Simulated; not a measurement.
# Sr on Mo(100): change of the work function, part 2 of 5

How does Sr on the hollow site change the work function of Mo(100) as the layer fills?

Plane-wave DFT, PBE, built-in PAW (the session's first sound run).

So far, work function, upper face (eV): step 2 (the clean slab) 3.90.

## Step 3: Adsorbate added, k-mesh 4×4×1, coverage 0.111 ML

System of this step: Sr/Mo(100). The cell holds 46 atoms: 45 Mo and 1 Sr. Cell: a = 9.450 Å, b = 9.450 Å, c = 27.061 Å, α = 90.0°, β = 90.0°, γ = 90.0°. Vacuum lies along c.

The clean slab as it ended is repeated in the plane and the adsorbate is set on one face; the cell's size fixes the coverage, and the k-mesh shrinks with it to keep the sampling density about even. Adsorbate and upper layers relax, since the dipole depends on the height.

File input.yaml:

```yaml
crystal:
  lattice:
    - [9.45, 0.0, 0.0]
    - [0.0, 9.45, 0.0]
    - [0.0, 0.0, 27.0614713179]
  atoms:
    - { symbol: Mo, position: [0.0, 0.0, 0.3325761521] }
    - { symbol: Mo, position: [0.1666666667, 0.1666666667, 0.3907769787] }
    - { symbol: Mo, position: [0.0, 0.0, 0.4479103294] }
    - { symbol: Mo, position: [0.1666666667, 0.1666666667, 0.5086719363] }
    - { symbol: Mo, position: [0.0, 0.0, 0.5598959066] }
    - { symbol: Mo, position: [0.0, 0.3333333333, 0.3325761521] }
    - { symbol: Mo, position: [0.1666666667, 0.5, 0.3907769787] }
    - { symbol: Mo, position: [0.0, 0.3333333333, 0.4479103294] }
    - { symbol: Mo, position: [0.1666666667, 0.5, 0.5086719363] }
    - { symbol: Mo, position: [0.0, 0.3333333333, 0.5598959066] }
    - { symbol: Mo, position: [0.0, 0.6666666667, 0.3325761521] }
    - { symbol: Mo, position: [0.1666666667, 0.8333333333, 0.3907769787] }
    - { symbol: Mo, position: [0.0, 0.6666666667, 0.4479103294] }
    - { symbol: Mo, position: [0.1666666667, 0.8333333333, 0.5086719363] }
    - { symbol: Mo, position: [0.0, 0.6666666667, 0.5598959066] }
    - { symbol: Mo, position: [0.3333333333, 0.0, 0.3325761521] }
    - { symbol: Mo, position: [0.5, 0.1666666667, 0.3907769787] }
    - { symbol: Mo, position: [0.3333333333, 0.0, 0.4479103294] }
    - { symbol: Mo, position: [0.5, 0.1666666667, 0.5086719363] }
    - { symbol: Mo, position: [0.3333333333, 0.0, 0.5598959066] }
    - { symbol: Mo, position: [0.3333333333, 0.3333333333, 0.3325761521] }
    - { symbol: Mo, position: [0.5, 0.5, 0.3907769787] }
    - { symbol: Mo, position: [0.3333333333, 0.3333333333, 0.4479103294] }
    - { symbol: Mo, position: [0.5, 0.5, 0.5086719363] }
    - { symbol: Mo, position: [0.3333333333, 0.3333333333, 0.5598959066] }
    - { symbol: Mo, position: [0.3333333333, 0.6666666667, 0.3325761521] }
    - { symbol: Mo, position: [0.5, 0.8333333333, 0.3907769787] }
    - { symbol: Mo, position: [0.3333333333, 0.6666666667, 0.4479103294] }
    - { symbol: Mo, position: [0.5, 0.8333333333, 0.5086719363] }
    - { symbol: Mo, position: [0.3333333333, 0.6666666667, 0.5598959066] }
    - { symbol: Mo, position: [0.6666666667, 0.0, 0.3325761521] }
    - { symbol: Mo, position: [0.8333333333, 0.1666666667, 0.3907769787] }
    - { symbol: Mo, position: [0.6666666667, 0.0, 0.4479103294] }
    - { symbol: Mo, position: [0.8333333333, 0.1666666667, 0.5086719363] }
    - { symbol: Mo, position: [0.6666666667, 0.0, 0.5598959066] }
    - { symbol: Mo, position: [0.6666666667, 0.3333333333, 0.3325761521] }
    - { symbol: Mo, position: [0.8333333333, 0.5, 0.3907769787] }
    - { symbol: Mo, position: [0.6666666667, 0.3333333333, 0.4479103294] }
    - { symbol: Mo, position: [0.8333333333, 0.5, 0.5086719363] }
    - { symbol: Mo, position: [0.6666666667, 0.3333333333, 0.5598959066] }
    - { symbol: Mo, position: [0.6666666667, 0.6666666667, 0.3325761521] }
    - { symbol: Mo, position: [0.8333333333, 0.8333333333, 0.3907769787] }
    - { symbol: Mo, position: [0.6666666667, 0.6666666667, 0.4479103294] }
    - { symbol: Mo, position: [0.8333333333, 0.8333333333, 0.5086719363] }
    - { symbol: Mo, position: [0.6666666667, 0.6666666667, 0.5598959066] }
    - { symbol: Sr, position: [0.1666666667, 0.1666666667, 0.6674238479] }
kpoints:
  mp_grid: { grid: [4, 4, 1] }
hamiltonian:
  xc: pbe
scf:
  occupations: { method: fermi_dirac, width: 0.1 }
  convergence: { dr2_threshold: 1.0e-08 }
efield:
  axis: 3
  dipole_correction: true
  ramp_position: 0.97
  ramp_width: 0.06
relax:
  f_tol: 0.02
  max_steps: 60
  constraints:
    - { sites: [0, 1, 5, 6, 10, 11, 15, 16, 20, 21, 25, 26, 30, 31, 35, 36, 40, 41] }
output:
  bader: true
  write_potential: true
  write_density: true
  volumetric_format: npy
```

Command:

```console
> dft run input.yaml --threads 4 --pin off --max-ram 12288MiB --backend cpu --events-out ev --progress --plain --runs-dir out
```

Numbers of over 12 decimals in the logs are rounded to 6 here.

Log:

```text
[...]
Crystal: 46 atoms, lattice volume = 2416.657 Å³
Basis set: ecut = 420 eV, 47227 PW (Γ), exchange–correlation on 128×128×384 points (8 copies of the dense FFT grid, shifted against one another)
Bands: 384, of which v1, the nominal top of the filled ones, is band 320 counted from 1 (319 counted from 0)
Symmetry: 8 space group operations
[...]
k-points: 6 of 16
[...]
SCF iter   1: F=—  HF=-226529.485733 eV  |F-HF|=—  |Δ(HF+E_count)|=         —  Δρ=9.59e-3  dr2=2.40e1  ethr=1.77e-3  p=0.847 e·Å  D=6.34e-2 V/Å  ΔV_dip=-1.72 eV  dr2_dipole=6.97e0  V_vac-E_F(+/−)=2.37/4.09 eV  ⟨swp⟩=11.5  Hψ=12806  notcnv=0
[...]
SCF iter  12: F=-226528.839857 eV  HF=-226528.839857 eV  |F-HF|=2.01e-9  |Δ(HF+E_count)|=   3.41e-9  Δρ=1.87e-7  dr2=3.91e-9  ethr=1.56e-12  p=0.683 e·Å  D=5.11e-2 V/Å  ΔV_dip=-1.38 eV  dr2_dipole=3.61e-10  V_vac-E_F(+/−)=2.60/3.99 eV  ⟨swp⟩=10.3  Hψ=15120  notcnv=0
SCF 1 converged in 12 iterations: F = -226528.839857 eV  dr2 = 3.91e-9
[...]
relax step   1: F+E_penalty+E_count = -226528.83985730 eV  Δ(F+E_penalty+E_count) = +0.000e0 eV  max|allowed force component| = 1.090e0 eV/Å  Δτ_max = 0.0000 Å  (12 SCF iters, accepted)
[...]
SCF iter   1: F=—  HF=-226529.097036 eV  |F-HF|=—  |Δ(HF+E_count)|=         —  Δρ=2.80e-3  dr2=1.17e0  ethr=1.52e-4  p=0.683 e·Å  D=5.11e-2 V/Å  ΔV_dip=-1.38 eV  dr2_dipole=2.98e-1  V_vac-E_F(+/−)=2.61/4.00 eV  ⟨swp⟩=2.0  Hψ=7911  notcnv=0
[...]
eigensolver tolerance schedule calibrated: the retry pair's looser diagonalisation under-reported the residual by θ = 0.17 (0.13/decade); ethr = c·dr2/N_el runs at the constant in force after the calibration composes with the one it found (an armed cap, an earlier calibration), c = 6.1e-2
[...]
SCF iter   2: F=—  HF=-226529.064555 eV  |F-HF|=—  |Δ(HF+E_count)|=   3.25e-2  Δρ=1.69e-3  dr2=2.04e-1  ethr=1.11e-4  p=0.646 e·Å  D=4.84e-2 V/Å  ΔV_dip=-1.31 eV  dr2_dipole=2.08e-3  V_vac-E_F(+/−)=2.68/3.99 eV  ⟨swp⟩=2.2  Hψ=3417  notcnv=0
[...]
SCF iter  10: F=-226529.051166 eV  HF=-226529.051166 eV  |F-HF|=1.63e-9  |Δ(HF+E_count)|=   2.66e-8  Δρ=2.43e-7  dr2=3.58e-9  ethr=1.00e-12  p=0.641 e·Å  D=4.80e-2 V/Å  ΔV_dip=-1.30 eV  dr2_dipole=4.48e-11  V_vac-E_F(+/−)=2.69/3.99 eV  ⟨swp⟩=11.2  Hψ=16956  notcnv=0
SCF 2 converged in 10 iterations: F = -226529.051166 eV  dr2 = 3.58e-9
relax step   2: F+E_penalty+E_count = -226529.05116639 eV  Δ(F+E_penalty+E_count) = -2.113e-1 eV  max|allowed force component| = 8.460e-1 eV/Å  Δτ_max = 0.1917 Å  (10 SCF iters, accepted)
SCF iter   1: F=—  HF=-226529.218530 eV  |F-HF|=—  |Δ(HF+E_count)|=         —  Δρ=2.32e-3  dr2=7.18e-1  ethr=1.50e-3  p=0.641 e·Å  D=4.80e-2 V/Å  ΔV_dip=-1.30 eV  dr2_dipole=1.07e-1  V_vac-E_F(+/−)=2.70/4.00 eV  ⟨swp⟩=6.7  Hψ=4967  notcnv=0
[...]
SCF iter  10: F=-226529.197861 eV  HF=-226529.197861 eV  |F-HF|=1.17e-8  |Δ(HF+E_count)|=   5.97e-9  Δρ=2.26e-7  dr2=2.79e-9  ethr=1.56e-12  p=0.589 e·Å  D=4.41e-2 V/Å  ΔV_dip=-1.19 eV  dr2_dipole=1.08e-10  V_vac-E_F(+/−)=2.79/3.98 eV  ⟨swp⟩=11.2  Hψ=17264  notcnv=0
SCF 3 converged in 10 iterations: F = -226529.197861 eV  dr2 = 2.79e-9
relax step   3: F+E_penalty+E_count = -226529.19786111 eV  Δ(F+E_penalty+E_count) = -1.467e-1 eV  max|allowed force component| = 4.358e-1 eV/Å  Δτ_max = 0.1951 Å  (10 SCF iters, accepted)
[...]
relax step   4: F+E_penalty+E_count = -226529.25929909 eV  Δ(F+E_penalty+E_count) = -6.144e-2 eV  max|allowed force component| = 1.360e-1 eV/Å  Δτ_max = 0.1946 Å  (10 SCF iters, accepted)
[...]
relax step   5: F+E_penalty+E_count = -226529.30271148 eV  Δ(F+E_penalty+E_count) = -4.341e-2 eV  max|allowed force component| = 2.219e-1 eV/Å  Δτ_max = 0.0744 Å  (10 SCF iters, accepted)
[...]
relax step   6: F+E_penalty+E_count = -226529.32401461 eV  Δ(F+E_penalty+E_count) = -2.130e-2 eV  max|allowed force component| = 3.870e-1 eV/Å  Δτ_max = 0.1455 Å  (11 SCF iters, accepted)
[...]
relax step   7: F+E_penalty+E_count = -226529.42337803 eV  Δ(F+E_penalty+E_count) = -9.936e-2 eV  max|allowed force component| = 1.337e-1 eV/Å  Δτ_max = 0.0957 Å  (9 SCF iters, accepted)
[...]
relax step   8: F+E_penalty+E_count = -226529.42716114 eV  Δ(F+E_penalty+E_count) = -3.783e-3 eV  max|allowed force component| = 7.404e-2 eV/Å  Δτ_max = 0.0274 Å  (9 SCF iters, accepted)
SCF iter   1: F=—  HF=-226529.425526 eV  |F-HF|=—  |Δ(HF+E_count)|=         —  Δρ=3.81e-4  dr2=5.37e-3  ethr=7.54e-6  p=0.516 e·Å  D=3.86e-2 V/Å  ΔV_dip=-1.05 eV  dr2_dipole=5.78e-5  V_vac-E_F(+/−)=2.93/3.97 eV  ⟨swp⟩=2.0  Hψ=3890  notcnv=0
[...]
SCF iter   8: F=-226529.428751 eV  HF=-226529.428751 eV  |F-HF|=5.27e-9  |Δ(HF+E_count)|=   1.48e-8  Δρ=2.32e-7  dr2=2.97e-9  ethr=1.56e-12  p=0.513 e·Å  D=3.84e-2 V/Å  ΔV_dip=-1.04 eV  dr2_dipole=4.20e-11  V_vac-E_F(+/−)=2.93/3.97 eV  ⟨swp⟩=11.2  Hψ=16498  notcnv=0
SCF 9 converged in 8 iterations: F = -226529.428751 eV  dr2 = 2.97e-9
relax step   9: F+E_penalty+E_count = -226529.42875124 eV  Δ(F+E_penalty+E_count) = -1.590e-3 eV  max|allowed force component| = 1.486e-2 eV/Å  Δτ_max = 0.0107 Å  (8 SCF iters, accepted)
NSCF: frozen V_eff on 6 k-points
[...]
SCF converged after 8 iterations
Free energy (F): -226529.428751 eV
[...]
Internal energy: -226527.721707 eV  (E = F + TS)
E sigma→0 (E₀):  -226528.575229 eV
Entropy (-TS):   -1.707045 eV (-37.110 meV/atom)
Fermi energy:    3.902375 eV
Dipole field:    D = 0.038440 V/Å  (p = 0.513378 e·Å, saw-weighted, corrected)
Work function:   Φ+ = 2.9305 eV   Φ− = 3.9707 eV
[...]
--- Forces (eV/Å), atoms counted from 1 ---
  atom   1  Mo    -0.00083595    -0.00083595     1.15588939
  atom   2  Mo    -0.00000000     0.00000000    -1.03136575
  atom   3  Mo    -0.00041772    -0.00041772     0.00276231
  atom   4  Mo    -0.00000000     0.00000000    -0.00994003
  atom   5  Mo    -0.00032674    -0.00032674     0.00137655
  atom   6  Mo    -0.00083595     0.00083595     1.15588939
  atom   7  Mo     0.00000000    -0.10985702    -1.18212809
  atom   8  Mo    -0.00041772     0.00041772     0.00276231
  atom   9  Mo     0.00000000     0.00491756    -0.00499240
  atom  10  Mo    -0.00032674     0.00032674     0.00137655
  atom  11  Mo    -0.05643798     0.00000000     1.13734903
  atom  12  Mo     0.00000000     0.10985702    -1.18212809
  atom  13  Mo    -0.00261815     0.00000000     0.01438960
  atom  14  Mo     0.00000000    -0.00491756    -0.00499240
  atom  15  Mo    -0.00253031     0.00000000     0.00280645
  atom  16  Mo     0.00083595    -0.00083595     1.15588939
  atom  17  Mo    -0.10985702     0.00000000    -1.18212809
  atom  18  Mo     0.00041772    -0.00041772     0.00276231
  atom  19  Mo     0.00491756     0.00000000    -0.00499240
  atom  20  Mo     0.00032674    -0.00032674     0.00137655
  atom  21  Mo     0.00083595     0.00083595     1.15588939
  atom  22  Mo    -0.00839702    -0.00839702    -1.12737570
  atom  23  Mo     0.00041772     0.00041772     0.00276231
  atom  24  Mo    -0.00609025    -0.00609025    -0.00207623
  atom  25  Mo     0.00032674     0.00032674     0.00137655
  atom  26  Mo     0.05643798     0.00000000     1.13734903
  atom  27  Mo    -0.00839702     0.00839702    -1.12737570
  atom  28  Mo     0.00261815     0.00000000     0.01438960
  atom  29  Mo    -0.00609025     0.00609025    -0.00207623
  atom  30  Mo     0.00253031     0.00000000     0.00280645
  atom  31  Mo     0.00000000    -0.05643798     1.13734903
  atom  32  Mo     0.10985702     0.00000000    -1.18212809
  atom  33  Mo     0.00000000    -0.00261815     0.01438960
  atom  34  Mo    -0.00491756     0.00000000    -0.00499240
  atom  35  Mo     0.00000000    -0.00253031     0.00280645
  atom  36  Mo     0.00000000     0.05643798     1.13734903
  atom  37  Mo     0.00839702    -0.00839702    -1.12737570
  atom  38  Mo     0.00000000     0.00261815     0.01438960
  atom  39  Mo     0.00609025    -0.00609025    -0.00207623
  atom  40  Mo     0.00000000     0.00253031     0.00280645
  atom  41  Mo    -0.00000000     0.00000000     1.07836068
  atom  42  Mo     0.00839702     0.00839702    -1.12737570
  atom  43  Mo    -0.00000000     0.00000000    -0.01485640
  atom  44  Mo     0.00609025     0.00609025    -0.00207623
  atom  45  Mo    -0.00000000     0.00000000    -0.00911255
  atom  46  Sr    -0.00000000     0.00000000    -0.00510224
  max |Σ_I F_I| component: 1.26e-5 eV/Å
--- Band table (eV; the first three rows and the last of 6) ---
  k-point 0: bands = [... 316 lower, 3.7959, 3.8214, 3.9032, 3.9282, 3.9282, 3.9870, 4.0391, 4.1026, ... 60 higher]
  k-point 1: bands = [... 316 lower, 3.7440, 3.7595, 3.8389, 3.9384, 3.9518, 3.9861, 4.0169, 4.0547, ... 60 higher]
  k-point 2: bands = [... 316 lower, 3.7600, 3.7860, 3.8231, 3.8481, 3.8738, 3.9329, 3.9863, 4.0588, ... 60 higher]
  k-point 5: bands = [... 316 lower, 3.8387, 3.8543, 3.9430, 3.9430, 3.9837, 4.0020, 4.0095, 4.0168, ... 60 higher]
--- Relaxed structure (9 steps of the walk, 9 accepted, 0 SCFs on fresh bases) ---
  F+E_penalty+E_count = -226529.42875124 eV   max|allowed force component| = 1.486e-2 eV/Å
  atoms:
    - { symbol: Mo, position: [1.666665959832375e-11, 1.666665959832375e-11, 0.332576] }
    - { symbol: Mo, position: [0.166667, 0.166667, 0.390777] }
    - { symbol: Mo, position: [0.000833789, 0.000833789, 0.447961] }
    - { symbol: Mo, position: [0.166667, 0.166667, 0.511593] }
    - { symbol: Mo, position: [-0.014196, -0.014196, 0.560817] }
    - { symbol: Mo, position: [1.666665959832375e-11, 0.333333, 0.332576] }
    - { symbol: Mo, position: [0.166667, 0.500000, 0.390777] }
    - { symbol: Mo, position: [0.000833789, 0.332500, 0.447961] }
    - { symbol: Mo, position: [0.166667, 0.496981, 0.507416] }
    - { symbol: Mo, position: [-0.014196, 0.347529, 0.560817] }
    - { symbol: Mo, position: [1.666665959832375e-11, 0.666667, 0.332576] }
    - { symbol: Mo, position: [0.166667, 0.833333, 0.390777] }
    - { symbol: Mo, position: [0.000193904, 0.666667, 0.448709] }
    - { symbol: Mo, position: [0.166667, 0.836353, 0.507416] }
    - { symbol: Mo, position: [0.024463, 0.666667, 0.562581] }
    - { symbol: Mo, position: [0.333333, 1.666665959832375e-11, 0.332576] }
    - { symbol: Mo, position: [0.500000, 0.166667, 0.390777] }
    - { symbol: Mo, position: [0.332500, 0.000833789, 0.447961] }
    - { symbol: Mo, position: [0.496981, 0.166667, 0.507416] }
    - { symbol: Mo, position: [0.347529, -0.014196, 0.560817] }
    - { symbol: Mo, position: [0.333333, 0.333333, 0.332576] }
    - { symbol: Mo, position: [0.500000, 0.500000, 0.390777] }
    - { symbol: Mo, position: [0.332500, 0.332500, 0.447961] }
    - { symbol: Mo, position: [0.502427, 0.502427, 0.508508] }
    - { symbol: Mo, position: [0.347529, 0.347529, 0.560817] }
    - { symbol: Mo, position: [0.333333, 0.666667, 0.332576] }
    - { symbol: Mo, position: [0.500000, 0.833333, 0.390777] }
    - { symbol: Mo, position: [0.333139, 0.666667, 0.448709] }
    - { symbol: Mo, position: [0.502427, 0.830907, 0.508508] }
    - { symbol: Mo, position: [0.308871, 0.666667, 0.562581] }
    - { symbol: Mo, position: [0.666667, 1.666665959832375e-11, 0.332576] }
    - { symbol: Mo, position: [0.833333, 0.166667, 0.390777] }
    - { symbol: Mo, position: [0.666667, 0.000193904, 0.448709] }
    - { symbol: Mo, position: [0.836353, 0.166667, 0.507416] }
    - { symbol: Mo, position: [0.666667, 0.024463, 0.562581] }
    - { symbol: Mo, position: [0.666667, 0.333333, 0.332576] }
    - { symbol: Mo, position: [0.833333, 0.500000, 0.390777] }
    - { symbol: Mo, position: [0.666667, 0.333139, 0.448709] }
    - { symbol: Mo, position: [0.830907, 0.502427, 0.508508] }
    - { symbol: Mo, position: [0.666667, 0.308871, 0.562581] }
    - { symbol: Mo, position: [0.666667, 0.666667, 0.332576] }
    - { symbol: Mo, position: [0.833333, 0.833333, 0.390777] }
    - { symbol: Mo, position: [0.666667, 0.666667, 0.446950] }
    - { symbol: Mo, position: [0.830907, 0.830907, 0.508508] }
    - { symbol: Mo, position: [0.666667, 0.666667, 0.559365] }
    - { symbol: Sr, position: [0.166667, 0.166667, 0.644379] }
--- Bader charges: 46 sites ---
  site symbol  charge [e]  shift [e]
     0     Mo     -0.0688     0.0000
     1     Mo      0.0378     0.0000
     2     Mo      0.0680     0.0000
     3     Mo      0.0174     0.0000
     4     Mo     -0.3205     0.0000
     5     Mo     -0.0688     0.0000
     6     Mo      0.0520     0.0000
     7     Mo      0.0679     0.0000
     8     Mo      0.0532     0.0001
     9     Mo     -0.3205     0.0000
    10     Mo     -0.0740     0.0000
    11     Mo      0.0520     0.0000
    12     Mo      0.0438     0.0000
    13     Mo      0.0532     0.0001
    14     Mo     -0.0698     0.0000
    15     Mo     -0.0688     0.0000
    16     Mo      0.0520     0.0000
    17     Mo      0.0679     0.0000
    18     Mo      0.0532     0.0001
    19     Mo     -0.3205     0.0000
    20     Mo     -0.0688     0.0000
    21     Mo      0.0467     0.0000
    22     Mo      0.0679     0.0000
    23     Mo      0.0309     0.0000
    24     Mo     -0.3205     0.0000
    25     Mo     -0.0740     0.0000
    26     Mo      0.0467     0.0000
    27     Mo      0.0437     0.0000
    28     Mo      0.0310     0.0000
    29     Mo     -0.0698     0.0000
    30     Mo     -0.0740     0.0000
    31     Mo      0.0520     0.0000
    32     Mo      0.0437     0.0000
    33     Mo      0.0531     0.0001
    34     Mo     -0.0698     0.0000
    35     Mo     -0.0740     0.0000
    36     Mo      0.0467     0.0000
    37     Mo      0.0437     0.0000
    38     Mo      0.0310     0.0000
    39     Mo     -0.0698     0.0000
    40     Mo     -0.0685     0.0000
    41     Mo      0.0467     0.0000
    42     Mo      0.0865     0.0000
    43     Mo      0.0310     0.0000
    44     Mo     -0.1503     0.0001
    45     Sr      1.0313     0.0000
  estimated error of the sums over rays = 8.1e-4 e
```

It took 37 min on 4 threads of Arm Neoverse V2, shared host; peak memory 9.3 GiB.

Relaxation path:

```
step  energy less that of the first step (eV)  largest force component (eV/Å)
   1                                   0.0000                          1.0904
   2                                  -0.2113                          0.8460
   3                                  -0.3580                          0.4358
   4                                  -0.4194                          0.1360
   5                                  -0.4629                          0.2219
   6                                  -0.4842                          0.3870
   7                                  -0.5835                          0.1337
   8                                  -0.5873                          0.0740
   9                                  -0.5889                          0.0149
```

The run keeps the 8 symmetry operations that it works with, so distortions that break them were not tested.

The atoms that moved most (Å):

```
atom      dx      dy      dz  length
Sr46   0.000   0.000  -0.624   0.624
Mo15   0.231   0.000   0.073   0.242
Mo35   0.000   0.231   0.073   0.242
Mo30  -0.231   0.000   0.073   0.242
Mo40   0.000  -0.231   0.073   0.242
 Mo5  -0.134  -0.134   0.025   0.191
Mo20   0.134  -0.134   0.025   0.191
Mo10  -0.134   0.134   0.025   0.191
```

Numbers from this step:

```yaml
energy_at_zero_smearing: -226528.5752 eV
work_function_upper_face: 2.930 eV
work_function_lower_face: 3.971 eV
dipole_along_the_normal: 0.5134 e·Å
step_between_the_vacuum_levels: -1.040 eV
```

Running mean over 1.575 Å of the planar mean; the ramp of the sawtooth is left out. Table of electron's electrostatic potential energy less the Fermi level by z:

z (Å), electron's electrostatic potential energy less the Fermi level (eV) and a bar from the least value:
```
      3.5        4.0 ##############################
      4.0        4.0 ##############################
      4.5        4.0 ##############################
      5.0        4.0 ##############################
      5.5        3.9 ##############################
      6.0        3.9 ##############################
      6.5        3.7 ##############################
      7.0        3.2 #############################
      7.5        1.7 ##########################
      8.0       -2.5 ###################
      8.5       -8.2 ##########
      9.0      -11.5 ####
      9.5      -12.3 ###
     10.0      -12.5 ###
     10.5      -12.7 ##
     11.0      -13.0 ##
     11.5      -13.1 ##
     12.0      -12.8 ##
     12.5      -12.4 ###
     13.0      -12.3 ###
     13.5      -12.6 ##
     14.0      -13.6 #
     14.5      -14.1 
     15.0      -13.0 ##
     15.5      -10.1 #######
     16.0       -5.0 ###############
     16.5       -0.5 #######################
     17.0        1.0 #########################
     17.5        1.2 #########################
     18.0        1.6 ##########################
     18.5        2.3 ###########################
     19.0        2.8 ############################
     19.5        2.9 ############################
     20.0        2.9 ############################
     20.5        2.9 ############################
     21.0        2.9 ############################
     21.5        2.9 ############################
     22.0        2.9 ############################
     22.5        2.9 ############################
     23.0        2.9 ############################
     23.5        2.9 ############################
```

The relaxation took 9 steps and lowered the energy by 0.59 eV; the largest force on the free atoms ends at 0.015 eV/Å.

The covered face has 2.93 eV, -0.97 eV against the clean one; the bare back face has moved by -0.02 eV, a measure of how thin the slab is.

[end of part 2 of 5]

[Logs are printed without paths, hosts, clocks, repeated set-up lines and the standing remarks that a program may print on its own settings, such as how far it seeks lower states.]

[Hosts, paths, dates, database ids (printed as entryN), source tags and the programs' standing remarks are cut or masked in the printed files.]

[Maps of the electrostatic potential energy from the program leave out the sawtooth potential of an applied field or a dipole correction, so their vacuum need not be flat; planar profiles and work functions include it.]
